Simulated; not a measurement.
# 1T-CaCl2 bilayer (AB) in a perpendicular field

What dipole does a perpendicular field induce in the 1T-CaCl2 bilayer (AB), and does the gap follow? A positive field points along +c.

Method: plane-wave DFT, r2SCAN-D4, built-in PAW.

### Step 1. The structure

The cell holds 6 atoms: 4 Cl and 2 Ca. Its edges and angles: a = 3.762 Å, b = 3.762 Å, c = 50.195 Å, α = 90.0°, β = 90.0°, γ = 120.0°. Regions: layer 1: 1T-CaCl2, 3 atoms (2 Cl and 1 Ca); layer 2: 1T-CaCl2, 3 atoms (2 Cl and 1 Ca). Vacuum lies along c.

### Step 2. Relaxation

The starting cell is a guess, so the in-plane lattice and the atoms are relaxed first, with the slab cut off from its images along the normal.

Input file input.yaml:

```yaml
crystal:
  lattice:
    - [3.762452, 0.0, 0.0]
    - [-1.881226, 3.2583790125, 0.0]
    - [0.0, 0.0, 50.1946283213]
  atoms:
    - { symbol: Cl, position: [0.6666666667, 0.3333333333, 0.4044257459] }
    - { symbol: Ca, position: [0.0, 0.0, 0.4367729738] }
    - { symbol: Cl, position: [0.3333333333, 0.6666666667, 0.4691202017] }
    - { symbol: Cl, position: [0.0, 0.0, 0.5308797983] }
    - { symbol: Ca, position: [0.3333333333, 0.6666666667, 0.5632270262] }
    - { symbol: Cl, position: [0.6666666667, 0.3333333333, 0.5955742541] }
  periodic: [true, true, false]
kpoints:
  mp_grid: { grid: [12, 12, 1] }
hamiltonian:
  xc: r2scan
  dispersion: d4
scf:
  occupations: { method: fermi_dirac, width: 0.05 }
  convergence: { dr2_threshold: 1.0e-09 }
relax:
  f_tol: 0.004
  max_steps: 90
  cell: {}
output:
  write_potential: true
  write_density: true
  volumetric_format: npy
```

Launch:

```sh
> dft run input.yaml --threads 4 --pin off --max-ram 6144MiB --backend cpu --events-out ev --progress --plain --runs-dir out
```

Numbers of over 12 decimals in the logs are rounded to 6 here.

Output:

```text
Warning: relax.cell: scf.convergence.dr2_threshold = 1e-9 eV is looser than the 1.56270567841e-10 eV advised for a relaxation that steers and ends on the stress (1e-10 eV for each atom of the cell: 6, times the square of relax.cell.stress_2d_tol = 0.05 N/m over 19.6 Å (the atoms' height at the walk's start and 5 Å past either face), 2.552e-2 GPa, over a crystal's default 0.05). What an SCF threshold leaves in a stress goes as its square root, and in the free energy as the threshold itself, and one threshold admits the most on a small cell: [figures from the program's tests cut] Set scf.convergence.dr2_threshold to 1.56270567841e-10 eV or tighter. [rest of the remark cut]
Engine: dft, x86_64-unknown-linux-gnu
Pseudopotentials: kind: paw
Pseudopotential: Cl, paw, valence charge 7, recommended cutoff 500 eV (meta_gga), Cl.paw
Pseudopotential: Ca, paw, valence charge 10, recommended cutoff 500 eV (meta_gga), Ca.paw
Functional definition: r2SCAN
  parameter k0 = 0.174
  parameter k1 = 0.065
  parameter a1 = 4.9479
  exchange = r2scan_x(k0 = k0, k1 = k1, a1 = a1)
  correlation = r2scan_c
Crystal: 6 atoms, lattice volume = 615.361 Å³
Basis set: ecut = 500 eV, 15483 PW (Γ), exchange–correlation on 120×120×1500 points (64 copies of the dense FFT grid, shifted against one another)
Bands: 30, of which v1, the nominal top of the filled ones, is band 24 counted from 1 (23 counted from 0)
Symmetry: 12 space group operations
Space group: P-3m1 (ITA 164), of the structure as read, at distance tolerance 8.5e-5 Å
k-points: 19 of 144
Non-local potential: Cl, projectors of the file, l = 0: 2, l = 1: 2, l = 2: 2
Non-local potential: Ca, projectors of the file, l = 0: 3, l = 1: 2, l = 2: 2
PAW form: soft (Blöchl's): semilocal exchange-correlation on the pseudo side does not see the compensation charge
PAW frozen core: Cl, regenerated for the run's functional (the file was generated under x = pbe(κ = 0.804, μ = 0.219515), c = pbe(β = 0.066725))
PAW frozen core: Ca, regenerated for the run's functional (the file was generated under x = pbe(κ = 0.804, μ = 0.219515), c = pbe(β = 0.066725))
PAW one-centre angular grid: Cl, 302 points (default); XC on 160 Gauss nodes
PAW one-centre angular grid: Ca, 302 points (default); XC on 160 Gauss nodes
Initial density: superposition of atomic densities (neutral atoms: chi_scale 0, normalization atom), corrected by the library's trained network
Initial wavefunctions: pseudopotential atomic-orbital guess
Functional: x = r2scan, c = r2scan; τ floored in thin density (d = 2e-4 eV/Å³)
SCF iter   1: F=—  HF=-7993.411984 eV  |F-HF|=—  |Δ(HF+E_count)|=         —  Δρ=2.40e-3  dr2=2.99e-2  dr2_τ=2.63e-2  ethr=1.77e-3  ⟨swp⟩=24.6  Hψ=6098  notcnv=0
preconditioner: auto → Resta (q_TF=auto, 1.783 Å⁻¹)  ε∞=1.5  [insulator: Δε(μ)=5.611 eV  Ē_g=11.489 eV  σ=0.050 eV  W_gap=1.00  n_scr=28 (ndim 8)  ℏωp=8.5 eV  f_vac=0.739  D(μ)=0.00/eV (n_scr^D=0)  ε∞_Penn≈1.5  vacuum switching on, ρ_ref=9.6e-3 e/Å³]
SCF iter   2: F=—  HF=-7993.514198 eV  |F-HF|=—  |Δ(HF+E_count)|=   1.02e-1  Δρ=1.17e-3  dr2=4.43e-3  dr2_τ=2.13e-4  ethr=6.24e-5  ⟨swp⟩=4.0  Hψ=1460  notcnv=0  defer=37
SCF iter   3: F=—  HF=-7993.513701 eV  |F-HF|=—  |Δ(HF+E_count)|=   4.97e-4  Δρ=2.95e-4  dr2=5.86e-4  dr2_τ=5.66e-5  ethr=9.24e-6  ⟨swp⟩=3.1  Hψ=1323  notcnv=0  defer=37
SCF iter   4: F=—  HF=-7993.513677 eV  |F-HF|=—  |Δ(HF+E_count)|=   2.39e-5  Δρ=8.65e-5  dr2=2.51e-5  dr2_τ=4.59e-6  ethr=1.22e-6  ⟨swp⟩=2.4  Hψ=824  notcnv=0  defer=37
SCF iter   5: F=—  HF=-7993.513693 eV  |F-HF|=—  |Δ(HF+E_count)|=   1.61e-5  Δρ=1.84e-5  dr2=1.90e-6  dr2_τ=2.38e-7  ethr=5.23e-8  ⟨swp⟩=3.1  Hψ=1173  notcnv=0  defer=37
SCF iter   6: F=—  HF=-7993.513649 eV  |F-HF|=—  |Δ(HF+E_count)|=   4.35e-5  Δρ=5.70e-6  dr2=1.95e-7  dr2_τ=2.30e-8  ethr=3.97e-9  ⟨swp⟩=3.6  Hψ=1184  notcnv=0  defer=37
SCF iter   7: F=—  HF=-7993.513649 eV  |F-HF|=—  |Δ(HF+E_count)|=   1.08e-7  Δρ=1.50e-6  dr2=1.50e-8  dr2_τ=2.53e-9  ethr=4.06e-10  ⟨swp⟩=3.0  Hψ=1197  notcnv=0  defer=37
SCF iter   8: F=-7993.513649 eV  HF=-7993.513649 eV  |F-HF|=1.90e-9  |Δ(HF+E_count)|=   1.16e-8  Δρ=4.34e-7  dr2=7.00e-10  dr2_τ=6.30e-11  ethr=2.08e-12  ⟨swp⟩=9.6  Hψ=4981  notcnv=0
SCF 1 converged in 8 iterations: F = -7993.513649 eV  dr2 = 7.00e-10
  greatest PAW one-centre occupation: 0.995 electrons in one spin orbital (limit 2), on the Ca atom at site 4 (counted from 0), in its partial waves of l = 0
relax step   1: F+E_penalty+E_count = -7993.51364939 eV  Δ(F+E_penalty+E_count) = +0.000e0 eV  max|allowed force component| = 3.960e-1 eV/Å  Δτ_max = 0.0000 Å  P = +5.320 N/m  Ω = 615.361 Å³  fix = [c, alpha, beta]  reactions: c +0.000 N/m  (8 SCF iters, accepted)
Crystal: 6 atoms, lattice volume = 668.908 Å³
Basis set: ecut = 500 eV, 16929 PW (Γ), exchange–correlation on 120×120×1500 points (64 copies of the dense FFT grid, shifted against one another)
Initial density: handed on by an earlier stage of this run
Initial wavefunctions: those handed on with the density
iter 1 solved again at ethr=5.63e-4 eV; its pass at ethr=3.10e-3 eV (dr2=2.70e-1 eV) is discarded
SCF iter   1: F=—  HF=-7992.919737 eV  |F-HF|=—  |Δ(HF+E_count)|=         —  Δρ=3.91e-3  dr2=2.68e-1  dr2_τ=1.72e0  ethr=5.63e-4  ⟨swp⟩=2.3  Hψ=4645  notcnv=0
preconditioner: auto → Resta (q_TF=auto, 1.759 Å⁻¹)  ε∞=1.5  [insulator: Δε(μ)=5.920 eV  Ē_g=11.296 eV  σ=0.050 eV  W_gap=1.00  n_scr=28 (ndim 8)  ℏωp=8.1 eV  f_vac=0.751  D(μ)=0.00/eV (n_scr^D=0)  ε∞_Penn≈1.5  vacuum switching on, ρ_ref=9.3e-3 e/Å³]
SCF iter   2: F=—  HF=-7993.926173 eV  |F-HF|=—  |Δ(HF+E_count)|=    1.01e0  Δρ=2.12e-3  dr2=3.57e-2  dr2_τ=3.77e-3  ethr=5.58e-4  ⟨swp⟩=3.6  Hψ=1095  notcnv=0  defer=2
SCF iter   3: F=—  HF=-7993.918566 eV  |F-HF|=—  |Δ(HF+E_count)|=   7.61e-3  Δρ=9.04e-4  dr2=5.13e-3  dr2_τ=1.20e-4  ethr=7.43e-5  ⟨swp⟩=3.1  Hψ=1042  notcnv=0  defer=3
SCF iter   4: F=—  HF=-7993.917975 eV  |F-HF|=—  |Δ(HF+E_count)|=   5.91e-4  Δρ=1.97e-4  dr2=2.54e-4  dr2_τ=2.58e-5  ethr=1.07e-5  ⟨swp⟩=2.7  Hψ=1296  notcnv=0  defer=3
SCF iter   5: F=—  HF=-7993.918055 eV  |F-HF|=—  |Δ(HF+E_count)|=   8.05e-5  Δρ=7.06e-5  dr2=3.44e-5  dr2_τ=1.84e-6  ethr=5.28e-7  ⟨swp⟩=2.5  Hψ=1040  notcnv=0  defer=4
SCF iter   6: F=—  HF=-7993.918066 eV  |F-HF|=—  |Δ(HF+E_count)|=   1.12e-5  Δρ=1.49e-5  dr2=3.17e-6  dr2_τ=1.94e-7  ethr=7.16e-8  ⟨swp⟩=3.2  Hψ=1231  notcnv=0  defer=4
SCF iter   7: F=—  HF=-7993.918022 eV  |F-HF|=—  |Δ(HF+E_count)|=   4.48e-5  Δρ=4.63e-6  dr2=3.71e-7  dr2_τ=2.34e-8  ethr=6.59e-9  ⟨swp⟩=2.9  Hψ=1083  notcnv=0  defer=4
[...]
SCF iter   9: F=—  HF=-7994.023190 eV  |F-HF|=—  |Δ(HF+E_count)|=   8.76e-9  Δρ=4.72e-7  dr2=3.16e-9  dr2_τ=2.16e-10  ethr=4.21e-11  ⟨swp⟩=3.2  Hψ=1196  notcnv=0  defer=32
SCF iter  10: F=-7994.023190 eV  HF=-7994.023190 eV  |F-HF|=3.00e-11  |Δ(HF+E_count)|=  1.24e-10  Δρ=1.08e-7  dr2=9.32e-11  dr2_τ=6.18e-12  ethr=2.08e-12  ⟨swp⟩=10.1  Hψ=3958  notcnv=0
SCF 3 converged in 10 iterations: F = -7994.023190 eV  dr2 = 9.32e-11
relax step   3: F+E_penalty+E_count = -7994.02319005 eV  Δ(F+E_penalty+E_count) = -1.052e-1 eV  max|allowed force component| = 1.577e-1 eV/Å  Δτ_max = 0.1950 Å  P = +1.967 N/m  Ω = 698.076 Å³  energy of the carried Pulay correction = -2.097e-3 eV  fix = [c, alpha, beta]  reactions: c +0.000 N/m  (10 SCF iters, accepted)
[...]
relax step   4: F+E_penalty+E_count = -7994.05654853 eV  Δ(F+E_penalty+E_count) = -3.336e-2 eV  max|allowed force component| = 2.602e-2 eV/Å  Δτ_max = 0.1953 Å  P = +0.302 N/m  Ω = 723.865 Å³  energy of the carried Pulay correction = -2.698e-3 eV  fix = [c, alpha, beta]  reactions: c +0.000 N/m  (10 SCF iters, accepted)
[...]
relax step   5: F+E_penalty+E_count = -7994.05845868 eV  Δ(F+E_penalty+E_count) = -1.910e-3 eV  max|allowed force component| = 5.738e-3 eV/Å  Δτ_max = 0.0356 Å  P = -0.009 N/m  Ω = 728.818 Å³  energy of the carried Pulay correction = -2.811e-3 eV  fix = [c, alpha, beta]  reactions: c -0.000 N/m  (8 SCF iters, accepted)
[...]
relax step   6: F+E_penalty+E_count = -7994.05849200 eV  Δ(F+E_penalty+E_count) = -3.332e-5 eV  max|allowed force component| = 9.661e-4 eV/Å  Δτ_max = 0.0057 Å  P = +0.001 N/m  Ω = 728.659 Å³  energy of the carried Pulay correction = -2.807e-3 eV  fix = [c, alpha, beta]  reactions: c +0.000 N/m  (7 SCF iters, accepted)
Initial wavefunctions: pseudopotential atomic-orbital guess (no wavefunctions were taken with the density)
iter 1 solved again at ethr=9.15e-6 eV; its pass at ethr=3.10e-3 eV (dr2=4.39e-3 eV) is discarded
SCF iter   1: F=—  HF=-7994.060532 eV  |F-HF|=—  |Δ(HF+E_count)|=         —  Δρ=1.25e-4  dr2=9.89e-6  dr2_τ=4.18e-5  ethr=9.15e-6  ⟨swp⟩=3.9  Hψ=7872  notcnv=0
eigensolver tolerance schedule: the retry pair's looser diagonalisation over-reported the residual by 443.40 of it (diagonalisation noise at an unbounded share of the residual, at the tolerance the schedule requests for it); recorded, not acted on — ethr = c·dr2/N_el stays at c = 1.0e-1
preconditioner: auto → Resta (q_TF=auto, 1.734 Å⁻¹)  ε∞=1.5  [insulator: Δε(μ)=6.127 eV  Ē_g=11.314 eV  σ=0.050 eV  W_gap=1.00  n_scr=26 (ndim 8)  ℏωp=7.8 eV  f_vac=0.762  D(μ)=0.00/eV (n_scr^D=0)  ε∞_Penn≈1.5  vacuum switching on, ρ_ref=9.3e-3 e/Å³]
SCF iter   2: F=—  HF=-7994.061385 eV  |F-HF|=—  |Δ(HF+E_count)|=   8.52e-4  Δρ=6.62e-5  dr2=2.84e-6  dr2_τ=4.63e-6  ethr=2.06e-8  ⟨swp⟩=3.4  Hψ=1380  notcnv=0
SCF iter   3: F=—  HF=-7994.061688 eV  |F-HF|=—  |Δ(HF+E_count)|=   3.03e-4  Δρ=6.96e-6  dr2=6.93e-7  dr2_τ=5.57e-8  ethr=5.92e-9  ⟨swp⟩=2.7  Hψ=1180  notcnv=0
SCF iter   4: F=—  HF=-7994.061688 eV  |F-HF|=—  |Δ(HF+E_count)|=   1.80e-8  Δρ=1.47e-6  dr2=9.79e-9  dr2_τ=2.83e-9  ethr=1.44e-9  ⟨swp⟩=2.2  Hψ=813  notcnv=0
SCF iter   5: F=—  HF=-7994.061688 eV  |F-HF|=—  |Δ(HF+E_count)|=   9.12e-8  Δρ=5.59e-7  dr2=1.25e-9  dr2_τ=1.66e-10  ethr=2.08e-12  ⟨swp⟩=19.4  Hψ=5487  notcnv=0
SCF iter   6: F=-7994.061688 eV  HF=-7994.061688 eV  |F-HF|=8.01e-10  |Δ(HF+E_count)|=   6.22e-9  Δρ=1.40e-7  dr2=1.42e-10  dr2_τ=1.88e-11  ethr=2.08e-12  ⟨swp⟩=8.1  Hψ=3229  notcnv=0
SCF 7 converged in 6 iterations: F = -7994.061688 eV  dr2 = 1.42e-10
relax step   7: F+E_penalty+E_count = -7994.06168769 eV  Δ(F+E_penalty+E_count) = -3.196e-3 eV  max|allowed force component| = 8.984e-4 eV/Å  Δτ_max = 0.0000 Å  P = +0.005 N/m  Ω = 728.659 Å³  fix = [c, alpha, beta]  reactions: c +0.000 N/m  stress off target by 5.31e-3 N/m on what of the cell is left free  SCF on the basis re-selected at this cell (its energy is not comparable with the rows above)  (6 SCF iters)
basis re-selected at this cell: Δ(F+E_penalty+E_count) = -3.196e-3 eV, ΔP = +0.004 N/m vs the last step (what re-selecting the basis moved, of the pressure what is left beyond the Pulay correction that the steps carried, after the strain that the cell walked since its last selection, with what the two solves' SCF thresholds leave and, on support functions, any second-order correction that the steps lacked; it is no m [...]
WARN: The output density's exchange-correlation potential varies sharply where the density is thin. Do not read a vacuum level from v_tot or v_xc, or from such a field of the output density. On a cell that repeats whose density bears no net charge and no dipole along the vacuum's axis use v_es (v_loc + v_h of the components); under efield.dipole_correction with no amplitude use v_es + v_field, which holds any externa [...]
SCF converged after 6 iterations
Free energy (F): -7994.061688 eV
Harris-Foulkes:  -7994.061688 eV  (|F-HF|=8.01e-10)
Internal energy: -7994.061688 eV  (E = F + TS)
E sigma→0 (E₀):  -7994.061688 eV
Fermi energy:    -5.306380 eV
--- Per-component energies (eV) ---
  E_band       = -928.631974
  E_kinetic    = 1200.657049
  E_local      = -131809.946118  (includes V_loc(G=0)·N_el)
  E_nonlocal   = 239.015278
  E_hartree    = 65211.640659
  E_xc         = -692.268888
  E_vxc        = -930.361074  (∫ρ·V_xc dr)
  E_paw        = -4393.707620  (= ΣΔE_a)
  E_vpaw       = -103.686105  (= ΣTr[D̂ρ^β])
  E_aug_tail   = 0.000141  (compensation charges beyond the density's cutoff)
  E_vtau       = 52.405223  (kinetic-family band-sum trace: ∫τ·v_τ [+ j·A + Jᵃ·Aᵃ] dr)
  E_ewald      = 62251.892434
  E_disp       = -0.357665  (pairwise vdW)
  E_core_change = -0.986958  (= ΣΔE_core)
  E_smearing   = -0.000000  (= −TS)
  E_closure    = 0.000000  (closes the sum)
  Σ components = -7994.061688   (vs F -7994.061688, Δ=0.00e0)
--- Forces (eV/Å), atoms counted from 1 ---
  atom   1  Cl     0.00000000     0.00000000    -0.00089822
  atom   2  Ca    -0.00000000    -0.00000000     0.00069260
  atom   3  Cl     0.00000000    -0.00000000    -0.00089840
  atom   4  Cl     0.00000000     0.00000000     0.00089840
  atom   5  Ca     0.00000000     0.00000000    -0.00069260
  atom   6  Cl    -0.00000000    -0.00000000     0.00089822
  max |Σ_I F_I| component: 6.79e-18 eV/Å
--- 2D stress c σ (N/m, compression-positive) ---
        0.005305       0.000000       0.000000
       -0.000000       0.005305      -0.000000
        0.000000      -0.000000       0.000000
  P = ½ c Tr σ = 0.0053 N/m
--- Band table (eV; the first three rows and the last of 19) ---
  k-point 0: bands = [... 20 lower, -8.7512, -8.6812, -8.6812, -8.4177, -1.7272 (-1.7272°), -1.4819, -1.4819, -1.4580, ... 2 higher]
  k-point 1: bands = [... 20 lower, -8.7853, -8.7493, -8.7095, -8.3995, -1.6030, -1.5349, -1.4971, -1.4051, ... 2 higher]
  k-point 2: bands = [... 20 lower, -8.8755, -8.7876, -8.6722, -8.4102, -1.7316, -1.6967, -1.1935, -1.1516, ... 2 higher]
  k-point 18: bands = [... 20 lower, -9.0563, -8.9856, -8.9128, -8.9128, -1.2503, -1.2503, -1.0091, -0.9688, ... 2 higher]
  ° read free of the cell's end (the report's vacuum.weakly_bound_levels)
--- Relaxed structure (6 steps of the walk, 6 accepted, 1 SCFs on fresh bases) ---
  F+E_penalty+E_count = -7994.06168769 eV   max|allowed force component| = 8.984e-4 eV/Å   (the final SCF, on the basis selected at the relaxed cell)
  cell:  # Å, volume = 728.6592 Å³
    - [4.094193, 0.0, 0]
    - [-2.047096, 3.545675, 0]
    - [0, 0, 50.1946283213]
  atoms:
    - { symbol: Cl, position: [0.666667, 0.333333, 0.415152] }
    - { symbol: Ca, position: [0, 0, 0.443031] }
    - { symbol: Cl, position: [0.333333, 0.666667, 0.470726] }
    - { symbol: Cl, position: [0, 0, 0.529274] }
    - { symbol: Ca, position: [0.333333, 0.666667, 0.556969] }
    - { symbol: Cl, position: [0.666667, 0.333333, 0.584848] }
```

It took 71 s on 4 threads of Intel Xeon Platinum 8488C (Sapphire Rapids), shared host; peak memory 2.6 GiB; 4.6 min of CPU time.

Relaxation path:

| step | energy less that of the first step (eV) | largest force component (eV/Å) | volume (Å³) |
| --- | --- | --- | --- |
| 1 | 0.0000 | 0.3960 | 615.36 |
| 2 | -0.4044 | 0.3006 | 668.91 |
| 3 | -0.5095 | 0.1577 | 698.08 |
| 4 | -0.5429 | 0.0260 | 723.87 |
| 5 | -0.5448 | 0.0057 | 728.82 |
| 6 | -0.5448 | 0.0010 | 728.66 |
| 7* | -0.5480 | 0.0009 | 728.66 |

Relaxation steps marked * repeat the geometry before them on a plane-wave basis chosen anew for their cell, so energy and pressure can jump there.

The run keeps the 12 symmetry operations that it works with, so distortions that break them were not tested.

| cell as run | before | after | change |
| --- | --- | --- | --- |
| a (Å) | 3.762 | 4.094 | +8.8 % |
| b (Å) | 3.762 | 4.094 | +8.8 % |

The atoms that moved most (Å, along periodic axes as changes of fractional coordinates times the final cell, across vacuum about the mean position):

| atom | dx | dy | dz | length |
| --- | --- | --- | --- | --- |
| Cl6 | 0.000 | 0.000 | -0.538 | 0.538 |
| Cl1 | 0.000 | 0.000 | 0.538 | 0.538 |
| Ca5 | 0.000 | 0.000 | -0.314 | 0.314 |
| Ca2 | 0.000 | 0.000 | 0.314 | 0.314 |
| Cl3 | 0.000 | 0.000 | 0.081 | 0.081 |
| Cl4 | 0.000 | 0.000 | -0.081 | 0.081 |

The relaxed structure:

```xyz
6
Lattice="4.0942 0.0000 0.0000 -2.0471 3.5457 0.0000 0.0000 0.0000 50.1946" Properties=species:S:1:pos:R:3
Cl    2.0471    1.1819   20.8384
Ca    0.0000    0.0000   22.2378
Cl    0.0000    2.3638   23.6279
Cl    0.0000    0.0000   26.5667
Ca    0.0000    2.3638   27.9569
Cl    2.0471    1.1819   29.3562
```

Numbers from this step:

| Quantity | Value |
| --- | --- |
| gap on the k-mesh | 6.127 eV |

The lattice constant a goes from 3.762 to 4.094 Å.

(Continued in part 2 of 3.)

[Logs are printed without paths, hosts, clocks, repeated set-up lines and the standing remarks that a program may print on its own settings, such as how far it seeks lower states.]

[Hosts, paths, dates, database ids (printed as entryN), source tags and the programs' standing remarks are cut or masked in the printed files.]

[Maps of the electrostatic potential energy from the program leave out the sawtooth potential of an applied field or a dipole correction, so their vacuum need not be flat; planar profiles and work functions include it.]
